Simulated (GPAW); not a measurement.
# Near-edge structure at the Ge K edge of Fe3Ge (Fm-3m), part 2 of 3

What does one-electron theory with a core hole give for the Ge K edge of Fe3Ge (Fm-3m)?

GPAW 26.7.0; X-ray absorption from dipole matrix elements to empty bands, plane-wave PAW LDA.

So far. Step 2 (Ground state of the crystal): The mesh shows no gap, so the system is treated as a metal and the core electron is put at the Fermi level (neutral cell). Step 3 (Spectrum without a core hole, ): The program stopped, so this step gives no result.

## Step 5: Spectrum with XCH, Ge atom 1

The holes are 7.0 Å apart. In GPAW the data set carries the hole's charge, so charge=0 means a charged cell and charge=-1 a neutral one. The excited electron is kept in the cell, where it fills the lowest empty states and screens the hole. After the field has converged, empty bands are computed with the density fixed and the dipole matrix elements are summed.

The absorber has 8 Fe at 2.49 Å and 6 Fe at 2.88 Å (cube and octahedron, as in bcc, site symmetry m-3m).

Contents of xas.py:

```python
import numpy as np
from ase import Atoms
from ase.parallel import parprint, paropen
from gpaw import GPAW, PW, FermiDirac, Mixer, MixerDif, setup_paths
from gpaw.test import gen
setup_paths.insert(0, '.')
gen('Ge', name='fch1s', xcname='LDA', corehole=(1, 0, 1), write_xml=True)
from gpaw.mpi import world
world.barrier()

atoms = Atoms('Ge6Fe18',
    cell=[[5.75117086, -2.87558543, -2.87558543],
     [-2.87558543, 5.75117086, -2.87558543],
     [2.87558543, 5.75117086, 2.87558543]],
    scaled_positions=[[0, 0, 0],
     [0.33333333, 0.16666667, 0.5],
     [0.66666667, 0.33333333, 0],
     [0.33333333, 0.66666667, 0],
     [0.66666667, 0.83333333, 0.5],
     [0, 0.5, 0.5],
     [0, 0.625, 0.125],
     [0.33333333, 0.79166667, 0.625],
     [0.66666667, 0.95833333, 0.125],
     [0.33333333, 0.29166667, 0.125],
     [0.66666667, 0.45833333, 0.625],
     [0, 0.125, 0.625],
     [0, 0.875, 0.375],
     [0.33333333, 0.04166667, 0.875],
     [0.66666667, 0.20833333, 0.375],
     [0.33333333, 0.54166667, 0.375],
     [0.66666667, 0.70833333, 0.875],
     [0, 0.375, 0.875],
     [0, 0.75, 0.75],
     [0.33333333, 0.91666667, 0.25],
     [0.66666667, 0.08333333, 0.75],
     [0.33333333, 0.41666667, 0.75],
     [0.66666667, 0.58333333, 0.25],
     [0, 0.25, 0.25]],
    magmoms=[0.0, 0.0, 0.0, 0.0, 0.0, 0.0, 4.0, 4.0, 4.0, 4.0, 4.0, 4.0, 4.0, 4.0, 4.0, 4.0, 4.0, 4.0, 4.0, 4.0, 4.0, 4.0, 4.0, 4.0],
    pbc=True)
atoms.calc = calc = GPAW(legacy_gpaw=True, mode=PW(430, force_complex_dtype=True), xc='LDA', setups={0: 'fch1s'},
    kpts={'size': (3, 3, 3), 'gamma': True}, occupations=FermiDirac(0.1),
    charge=-1, mixer=MixerDif(0.05, 8, 50), maxiter=150,
    convergence={'density': 0.0001, 'eigenstates': 1e-6}, txt='scf.txt')
energy = atoms.get_potential_energy() + calc.get_reference_energy()
ef = calc.get_fermi_level()
out = dict(energy=energy, fermi=ef, forces=atoms.get_forces().tolist(), magmoms=atoms.get_magnetic_moments().tolist())
parprint(f'all-electron energy {energy:.4f} eV, Fermi level {ef:.4f} eV')
ev = np.array([[calc.get_eigenvalues(k, s) for k in range(len(calc.get_ibz_k_points()))] for s in range(calc.get_number_of_spins())])
out['homo'], out['lumo'], out['counts'] = ev[ev < ef].max(), ev[ev > ef].min(), sorted(set((ev < ef).sum((0, 2)).tolist()))
out['filled'] = (ev[:, 0] < ef).sum(1).tolist()

from ase.units import Ha
from gpaw.xas import dipole_matrix_elements
nb = int(calc.get_number_of_electrons() / 2) + 262
top, nb = nb, nb + 8 + nb // 12
nscf = calc.fixed_density(kpts={'size': (3, 3, 3), 'gamma': True}, nbands=nb,
    convergence={'bands': top, 'eigenstates': 5e-3}, maxiter=60, txt='nscf.txt')
cell = atoms.cell.array
ops = [cell.T @ U.T @ np.linalg.inv(cell.T) for U in nscf.wfs.kd.symmetry.op_scc]
E = np.arange(-6, 34, 0.1)
fwhm = np.interp(E, [4, 25], [1.96, 3.5])
Y, X, zero, highest = 0, 0, 1e9, 1e9
for spin in range(nscf.get_number_of_spins()):
    wfs = nscf.wfs
    mine = wfs.bd.get_slice()  # this rank's bands
    A = dipole_matrix_elements(wfs.setups[0])
    eps = np.zeros((wfs.kd.nibzkpts, nb))
    d = np.zeros((3, A.shape[1], wfs.kd.nibzkpts, nb), complex)
    for kpt in wfs.kpt_u:
        if kpt.s == spin and 0 in kpt.P_ani:
            eps[kpt.k, mine] = kpt.eps_n * Ha
            d[:, :, kpt.k, mine] = (kpt.weight * wfs.nspins / 2) ** 0.5 * np.inner(A, kpt.P_ani[0])
    world.sum(eps)
    world.sum(d)
    T = np.einsum('amkn,bmkn->abkn', d, d.conj()).real
    T = sum(np.einsum('ai,ijkn,bj->abkn', R, T, R) for R in ops) / len(ops)
    empty = eps > ef
    zero, highest = min(zero, eps[empty].min()), min(highest, eps[:, top - 1].min())
    lines = [(eps, T, empty)] if spin == 0 else lines + [(eps, T, empty)]
for eps, T, empty in lines:
    f = np.einsum('aakn->akn', T).reshape(3, -1)
    x = eps.ravel() - zero
    w = np.interp(x, E, fwhm) / 2.35482
    g = np.exp(-0.5 * ((E[:, None] - x) / w) ** 2) / (w * (2 * np.pi) ** 0.5)
    Y = Y + (f * empty.ravel()) @ g.T
    X = X + (f * ~empty.ravel()) @ g.T
out.update(E=E.round(2).tolist(), xas=Y.tolist(), xes=X.tolist(), zero=zero, valid=highest - zero, nk=len(eps), nb=nb)
for i in range(0, len(E), 10):
    parprint(f'{E[i]:7.2f}', *(f'{v:10.3e}' for v in Y[:, i]))
import json
with paropen('out.json', 'w') as f:
    json.dump(out, f)
```

On the command line:

```console
> OMP_NUM_THREADS=1 mpirun -n 4 gpaw python xas.py
```

Numbers of over 12 decimals in the logs are rounded to 6 here.

Log:

```text
Input parameters:
  charge: -1
  convergence: {density: 0.0001,
                eigenstates: 1e-06}
  kpts: {gamma: True,
         size: (3, 3, 3)}
  maxiter: 150
  mixer: {backend: pulay,
          beta: 0.05,
          method: difference,
          nmaxold: 8,
          weight: 50}
  mode: {ecut: 430.0,
         force_complex_dtype: True,
         name: pw}
  occupations: {fixmagmom: False,
                name: fermi-dirac,
                width: 0.1}
  setups: {0: fch1s}

Initialize ...

[... PAW data sets ...]

Reference energy: -953023.427815  # eV

Spin-polarized calculation.
Initial magnetic moment: 72.000000

[... convergence settings ...]
Symmetries present (total): 4
  [... symmetry matrices ...]

27 k-points: 3 x 3 x 3 Monkhorst-Pack grid
10 k-points in the irreducible part of the Brillouin zone
       k-points in crystal coordinates                weights
   0:     0.00000000    0.00000000    0.00000000          1/27
   1:     0.00000000    0.00000000    0.33333333          2/27
   2:     0.33333333   -0.33333333   -0.33333333          4/27
   3:     0.33333333   -0.33333333    0.00000000          4/27
   4:     0.33333333   -0.33333333    0.33333333          4/27
   5:     0.33333333    0.00000000    0.00000000          2/27
   6:     0.33333333    0.00000000    0.33333333          4/27
   7:     0.33333333    0.33333333   -0.33333333          2/27
   8:     0.33333333    0.33333333    0.00000000          2/27
   9:     0.33333333    0.33333333    0.33333333          2/27

Wave functions: Plane wave expansion
  Cutoff energy: 430.000 eV
  Number of coefficients (min, max): 5768, 5814
  Pulay-stress correction: 0.000000 eV/Ang^3 (de/decut=0.000000)
  Using FFTW library
  Wavefunction extrapolation:
    Improved wavefunction reuse through dual PAW basis

Occupation numbers: Fermi-Dirac:
  width: 0.1000  # eV

Eigensolver
   Davidson(niter=2)

Densities:
  Coarse grid: 35*35*35 grid
  Fine grid: 70*70*70 grid
  Total Charge: 0.000000

Density mixing:
  Method: difference
  Backend: pulay
  Linear mixing parameter: 0.05
  old densities: 8
  Width of damping distribution: 1.1
  Damping of long wavelength oscillations: 50

[... Hamiltonian set-up ...]
Number of atoms: 24
Number of atomic orbitals: 186
Number of bands in calculation: 149
Number of valence electrons: 169
Bands to converge: occupied

... initialized

Initializing position-dependent things.

Density initialized from atomic densities
Creating initial wave functions:
  149 bands from LCAO basis set

                Fe Fe
                 Fe     Fe
              Ge     Fe
            Fe     Fe     Fe
            Fe     Ge     Fe
          Fe     Fe     Fe
           Ge Fe     Ge
               Fe     Fe
            Ge     Fe
                 Fe
                  Ge

Atomic positions and initial magnetic moments

Positions:
   0 Ge     0.000000    0.000000    0.000000    ( 0.0000,  0.0000,  0.0000)
   1 Ge     2.875585    2.875585    0.000000    ( 0.0000,  0.0000,  0.0000)
   2 Ge     2.875585   -0.000000   -2.875585    ( 0.0000,  0.0000,  0.0000)
   3 Ge    -0.000000    2.875585   -2.875585    ( 0.0000,  0.0000,  0.0000)
   4 Ge     2.875585    5.751171   -2.875585    ( 0.0000,  0.0000,  0.0000)
   5 Ge     0.000000    5.751171    0.000000    ( 0.0000,  0.0000,  0.0000)
   6 Fe    -1.437793    4.313378   -1.437793    ( 0.0000,  0.0000,  4.0000)
[...]
21 Fe     2.875585    5.751171    0.000000    ( 0.0000,  0.0000,  4.0000)
  22 Fe     2.875585    2.875585   -2.875585    ( 0.0000,  0.0000,  4.0000)
  23 Fe     0.000000    2.875585    0.000000    ( 0.0000,  0.0000,  4.0000)

Unit cell:
           periodic     x           y           z      points  spacing
  1. axis:    yes    5.751171   -2.875585   -2.875585    35     0.1743
  2. axis:    yes   -2.875585    5.751171   -2.875585    35     0.1667
[...]
Converged after 43 iterations.

Dipole moment: (-0.000000, -0.000000, -0.000000) |e|*Ang

Total magnetic moment: (0.000000, 0.000000, 31.760159)
Local magnetic moments:
   0 Ge ( 0.000000,  0.000000, -0.027647)
   1 Ge ( 0.000000,  0.000000, -0.026913)
   2 Ge ( 0.000000,  0.000000, -0.027424)
   3 Ge ( 0.000000,  0.000000, -0.027424)
   4 Ge ( 0.000000,  0.000000, -0.026913)
   5 Ge ( 0.000000,  0.000000, -0.026990)
   6 Fe ( 0.000000,  0.000000,  1.377542)
   7 Fe ( 0.000000,  0.000000,  1.430790)
   8 Fe ( 0.000000,  0.000000,  1.378342)
   9 Fe ( 0.000000,  0.000000,  1.378342)
  10 Fe ( 0.000000,  0.000000,  1.430790)
  11 Fe ( 0.000000,  0.000000,  1.384176)
  12 Fe ( 0.000000,  0.000000,  1.384176)
[...]
21 Fe ( 0.000000,  0.000000,  2.512639)
  22 Fe ( 0.000000,  0.000000,  2.512639)
  23 Fe ( 0.000000,  0.000000,  2.511687)

Energy contributions relative to reference atoms: (reference = -953023.427815)

Kinetic:       +208.178925
Potential:     -170.407000
External:        +0.000000
XC:            -297.422049
Entropy (-ST):   -0.704332
Local:           +2.426465
SIC:             +0.000000
--------------------------
Free energy:   -257.927990
Extrapolated:  -257.575824

Spin contamination: 1.798398 electrons
Showing only first 2 kpts
                      Up                     Down
 Kpt  Band  Eigenvalues  Occupancy  Eigenvalues  Occupancy
  0    82      9.83041    0.99973     11.52766    0.00016
  0    83      9.85622    0.99966     11.54064    0.00014
  0    84      9.87401    0.99959     11.64756    0.00005
  0    85      9.95650    0.99907     11.65070    0.00005

  1    82      9.71896    0.99991     11.63798    0.00005
  1    83      9.72083    0.99991     11.63862    0.00005
  1    84      9.85576    0.99966     11.67771    0.00004
  1    85      9.85623    0.99966     11.68339    0.00003

Fermi level: 10.65395

No gap
No difference between direct/indirect transitions

Forces in eV/Ang:
  0 Ge    0.00000    0.00000   -0.00000
  1 Ge    0.00083    0.00000   -0.00083
  2 Ge   -0.00087    0.00000    0.00087
  3 Ge    0.00087    0.00000   -0.00087
  4 Ge   -0.00083    0.00000    0.00083
  5 Ge    0.00000    0.00000    0.00000
  6 Fe   -0.12869    0.11200   -0.12869
[...]
21 Fe   -0.00135   -0.00150   -0.20470
 22 Fe    0.00135    0.00150    0.20470
 23 Fe    0.00033    0.20296    0.00033
Scalar-relativistic atomic LDA calculation for Ge (Germanium, Z=32)
Core hole in 1s state (1s occupation: 1.0)
600 radial gridpoints.
|------------------------------------------------|
|------------------------------------------------|
[... the atom generator's iteration count ...]

Energy contributions:
-------------------------
Kinetic:    +1710.844898
XC:           -67.597811
Potential:  -3329.726068
-------------------------
Total:      -1686.478981

state      eigenvalue         ekin         rmax
-----------------------------------------------
1s^1.0 :  -416.103699   523.355709        0.031
2s^2.0 :   -53.782400   103.896801        0.173
2p^6.0 :   -48.117020   102.755257        0.137
3s^2.0 :    -7.160435    24.110857        0.528
3p^6.0 :    -5.251718    22.074494        0.522
3d^10.0:    -1.883494    17.161147        0.474
4s^2.0 :    -0.854104     3.249899        1.605
4p^2.0 :    -0.499182     2.192049        1.892
-----------------------------------------------
(units: Bohr and Hartree)

Generating PAW setup
Kinetic energy of the core from tauc = 1717.033517
Cutoffs:
rc(s)=1.900
rc(p)=1.900
rc(d)=1.900
rc(vbar)=1.710
rc(comp)=1.900
rc(nct)=1.900

Kinetic energy of the core states: 1699.961004
Charge: 1.0
Core electrons: 27.0
Valence electrons: 4.0
Pseudo-core charge: 1.602677
Shape function alpha=2.770
Pseudo-electron charge 5.996832
state    eigenvalue         norm
--------------------------------
4s(2) :    -0.854104     1.171742
*s    :     0.145896
4p(2) :    -0.499182     1.025335
*p    :     0.500818
*d    :     0.000000
--------------------------------

Diagonalizing with gridspacing h=0.050

state   all-electron     PAW
-------------------------------
4s:      -0.854104    -0.854489
4p:      -0.499182    -0.499521
*d:                   -0.122195
*f:                   -0.020524
-------------------------------
all-electron energy -953281.0036 eV, Fermi level 10.6539 eV
  -6.00  6.354e-20  5.781e-20  6.354e-20
  -5.00  2.071e-16  1.908e-16  2.071e-16
  -4.00  1.640e-13  1.528e-13  1.640e-13
  -3.00  3.211e-11  3.024e-11  3.211e-11
  -2.00  1.618e-09  1.541e-09  1.618e-09
  -1.00  2.284e-08  2.206e-08  2.284e-08
  -0.00  1.071e-07  1.053e-07  1.071e-07
[...]
31.00  2.669e-07  2.608e-07  2.669e-07
  32.00  2.970e-07  2.874e-07  2.970e-07
  33.00  3.090e-07  3.037e-07  3.090e-07
```

Elapsed: 29 min, on 4 MPI ranks of Arm Neoverse N1, shared host; peak memory 0.81 GiB.

The Ge K spectrum, Ge atom 1, excited-electron core hole (neutral cell) (energy from the lowest empty level; intensity scaled to a mean of 1 over the first 20 eV):

```tsv
E (eV)	intensity
-2.0	0.01
-1.0	0.08
0.0	0.38
1.0	0.77
2.0	0.92
3.0	0.96
4.0	1.05
5.0	1.33
6.0	1.72
7.0	1.77
8.0	1.58
9.0	1.28
10.0	1.09
11.0	0.94
12.0	0.74
13.0	0.70
14.0	0.76
15.0	0.81
16.0	0.84
17.0	0.79
18.0	0.69
19.0	0.63
20.0	0.59
21.0	0.60
22.0	0.65
23.0	0.72
24.0	0.78
25.0	0.84
26.0	0.88
27.0	0.88
28.0	0.84
29.0	0.82
30.0	0.86
31.0	0.95
32.0	1.05
```

Main maxima below 30 eV (height): 6.6 eV (1.79), 16.0 eV (0.84) and 26.4 eV (0.88). A K edge sees empty p states on the absorber.

The energy difference (zero at 11084 eV) isn't read as a photon energy: for so heavy an absorber the terms left out (the hole's spin, the functional's error) amount to tens of eV or more.

## Step 6: Spectrum with FCH, Ge atom 1

The holes are 7.0 Å apart. In GPAW the data set carries the hole's charge, so charge=0 means a charged cell and charge=-1 a neutral one. The excited electron is left out and a uniform background balances the charge. After the field has converged, empty bands are computed with the density fixed and the dipole matrix elements are summed.

Changed against the first core-hole run: core hole to FCH.

Changes to xas.py since step 5:

```diff
@@ -42,3 +42,3 @@
     kpts={'size': (3, 3, 3), 'gamma': True}, occupations=FermiDirac(0.1),
-    charge=-1, mixer=MixerDif(0.05, 8, 50), maxiter=150,
+    charge=0, mixer=MixerDif(0.05, 8, 50), maxiter=150,
     convergence={'density': 0.0001, 'eigenstates': 1e-6}, txt='scf.txt')
```

Log:

```text
Input parameters:
  convergence: {density: 0.0001,
                eigenstates: 1e-06}
  kpts: {gamma: True,
         size: (3, 3, 3)}
  maxiter: 150
  mixer: {backend: pulay,
          beta: 0.05,
          method: difference,
          nmaxold: 8,
          weight: 50}
  mode: {ecut: 430.0,
         force_complex_dtype: True,
         name: pw}
  occupations: {fixmagmom: False,
                name: fermi-dirac,
[...]
4s(2) :    -0.854104     1.171742
*s    :     0.145896
4p(2) :    -0.499182     1.025335
*p    :     0.500818
*d    :     0.000000
--------------------------------

Diagonalizing with gridspacing h=0.050

state   all-electron     PAW
-------------------------------
4s:      -0.854104    -0.854489
4p:      -0.499182    -0.499521
*d:                   -0.122195
*f:                   -0.020524
-------------------------------
all-electron energy -953291.6056 eV, Fermi level 10.5546 eV
[key lines of the parts left out:]
Converged after 50 iterations.
Dipole moment: (-0.000000, 0.000000, -0.000000) |e|*Ang
Free energy:   -268.532250
Fermi level: 10.55457
```

It took 26 min on 4 MPI ranks; peak memory 0.05 GiB.

The run was cut off at its time limit.

The time allowed ran out, so this step gives no result.

## Step 7: Reference energy of the cell

The cell and mesh change for the next run, so it gets a reference energy of its own.

Contents of scf.py:

```python
import numpy as np
from ase import Atoms
from ase.parallel import parprint, paropen
from gpaw import GPAW, PW, FermiDirac, Mixer, MixerDif, setup_paths
from gpaw.test import gen
setup_paths.insert(0, '.')
gen('Ge', name='nch1s', xcname='LDA', corehole=(1, 0, 0), write_xml=True)
from gpaw.mpi import world
world.barrier()

atoms = Atoms('GeFe3',
    cell=[[0, 2.87558543, 2.87558543],
     [2.87558543, 0, 2.87558543],
     [2.87558543, 2.87558543, 0]],
    scaled_positions=[[0, 0, 0],
     [0.75, 0.75, 0.75],
     [0.25, 0.25, 0.25],
     [0.5, 0.5, 0.5]],
    magmoms=[0.0, 4.0, 4.0, 4.0],
    pbc=True)
atoms.calc = calc = GPAW(legacy_gpaw=True, mode=PW(430, force_complex_dtype=True), xc='LDA', setups={0: 'nch1s'},
    kpts={'size': (5, 5, 5), 'gamma': True}, occupations=FermiDirac(0.1),
    charge=0, mixer=MixerDif(0.05, 8, 50), maxiter=150,
    convergence={'density': 0.0001, 'eigenstates': 1e-6}, txt='scf.txt')
energy = atoms.get_potential_energy() + calc.get_reference_energy()
ef = calc.get_fermi_level()
out = dict(energy=energy, fermi=ef, forces=atoms.get_forces().tolist(), magmoms=atoms.get_magnetic_moments().tolist())
parprint(f'all-electron energy {energy:.4f} eV, Fermi level {ef:.4f} eV')
ev = np.array([[calc.get_eigenvalues(k, s) for k in range(len(calc.get_ibz_k_points()))] for s in range(calc.get_number_of_spins())])
out['homo'], out['lumo'], out['counts'] = ev[ev < ef].max(), ev[ev > ef].min(), sorted(set((ev < ef).sum((0, 2)).tolist()))
out['filled'] = (ev[:, 0] < ef).sum(1).tolist()
import json
with paropen('out.json', 'w') as f:
    json.dump(out, f)
```

On the command line:

```console
> OMP_NUM_THREADS=1 mpirun -n 4 gpaw python scf.py
```

Log:

```text
Input parameters:
  convergence: {density: 0.0001,
                eigenstates: 1e-06}
  kpts: {gamma: True,
         size: (5, 5, 5)}
  maxiter: 150
  mixer: {backend: pulay,
          beta: 0.05,
          method: difference,
          nmaxold: 8,
          weight: 50}
  mode: {ecut: 430.0,
         force_complex_dtype: True,
         name: pw}
  occupations: {fixmagmom: False,
                name: fermi-dirac,
[...]
4s(2) :    -0.438785     1.111852
*s    :     0.561215
4p(2) :    -0.148734     1.010717
*p    :     0.851266
*d    :     0.000000
--------------------------------

Diagonalizing with gridspacing h=0.050

state   all-electron     PAW
-------------------------------
4s:      -0.438785    -0.439067
4p:      -0.148734    -0.148919
*d:                    0.033272
*f:                    0.068661
-------------------------------
all-electron energy -160727.4771 eV, Fermi level 10.5434 eV
[key lines of the parts left out:]
Converged after 34 iterations.
Dipole moment: (0.000000, 0.000000, 0.000000) |e|*Ang
Free energy:    -35.903313
Fermi level: 10.54340
```

Run time: 20 s. Hardware: 4 MPI ranks; peak memory 0.19 GiB; 79 s of CPU time.

(Part 2 of 3 ends here.)

[Banner, clock and machine lines of the logs are left out without a mark of their own.]

[Logs are printed without paths, hosts, clocks, repeated set-up lines and the standing remarks that a program may print on its own settings, such as how far it seeks lower states.]

[Hosts, paths, dates, database ids (printed as entryN), source tags and the programs' standing remarks are cut or masked in the printed files.]

[Lists of maxima count a maximum above −3 eV only where it reaches 4 % of the highest in the window and stands out from its surroundings by 2 % of it (1.5 % where it reaches 55 %); shoulders and weaker maxima are passed over, and of the rest the first, up to two pre-edge ones and the few strongest are named.]
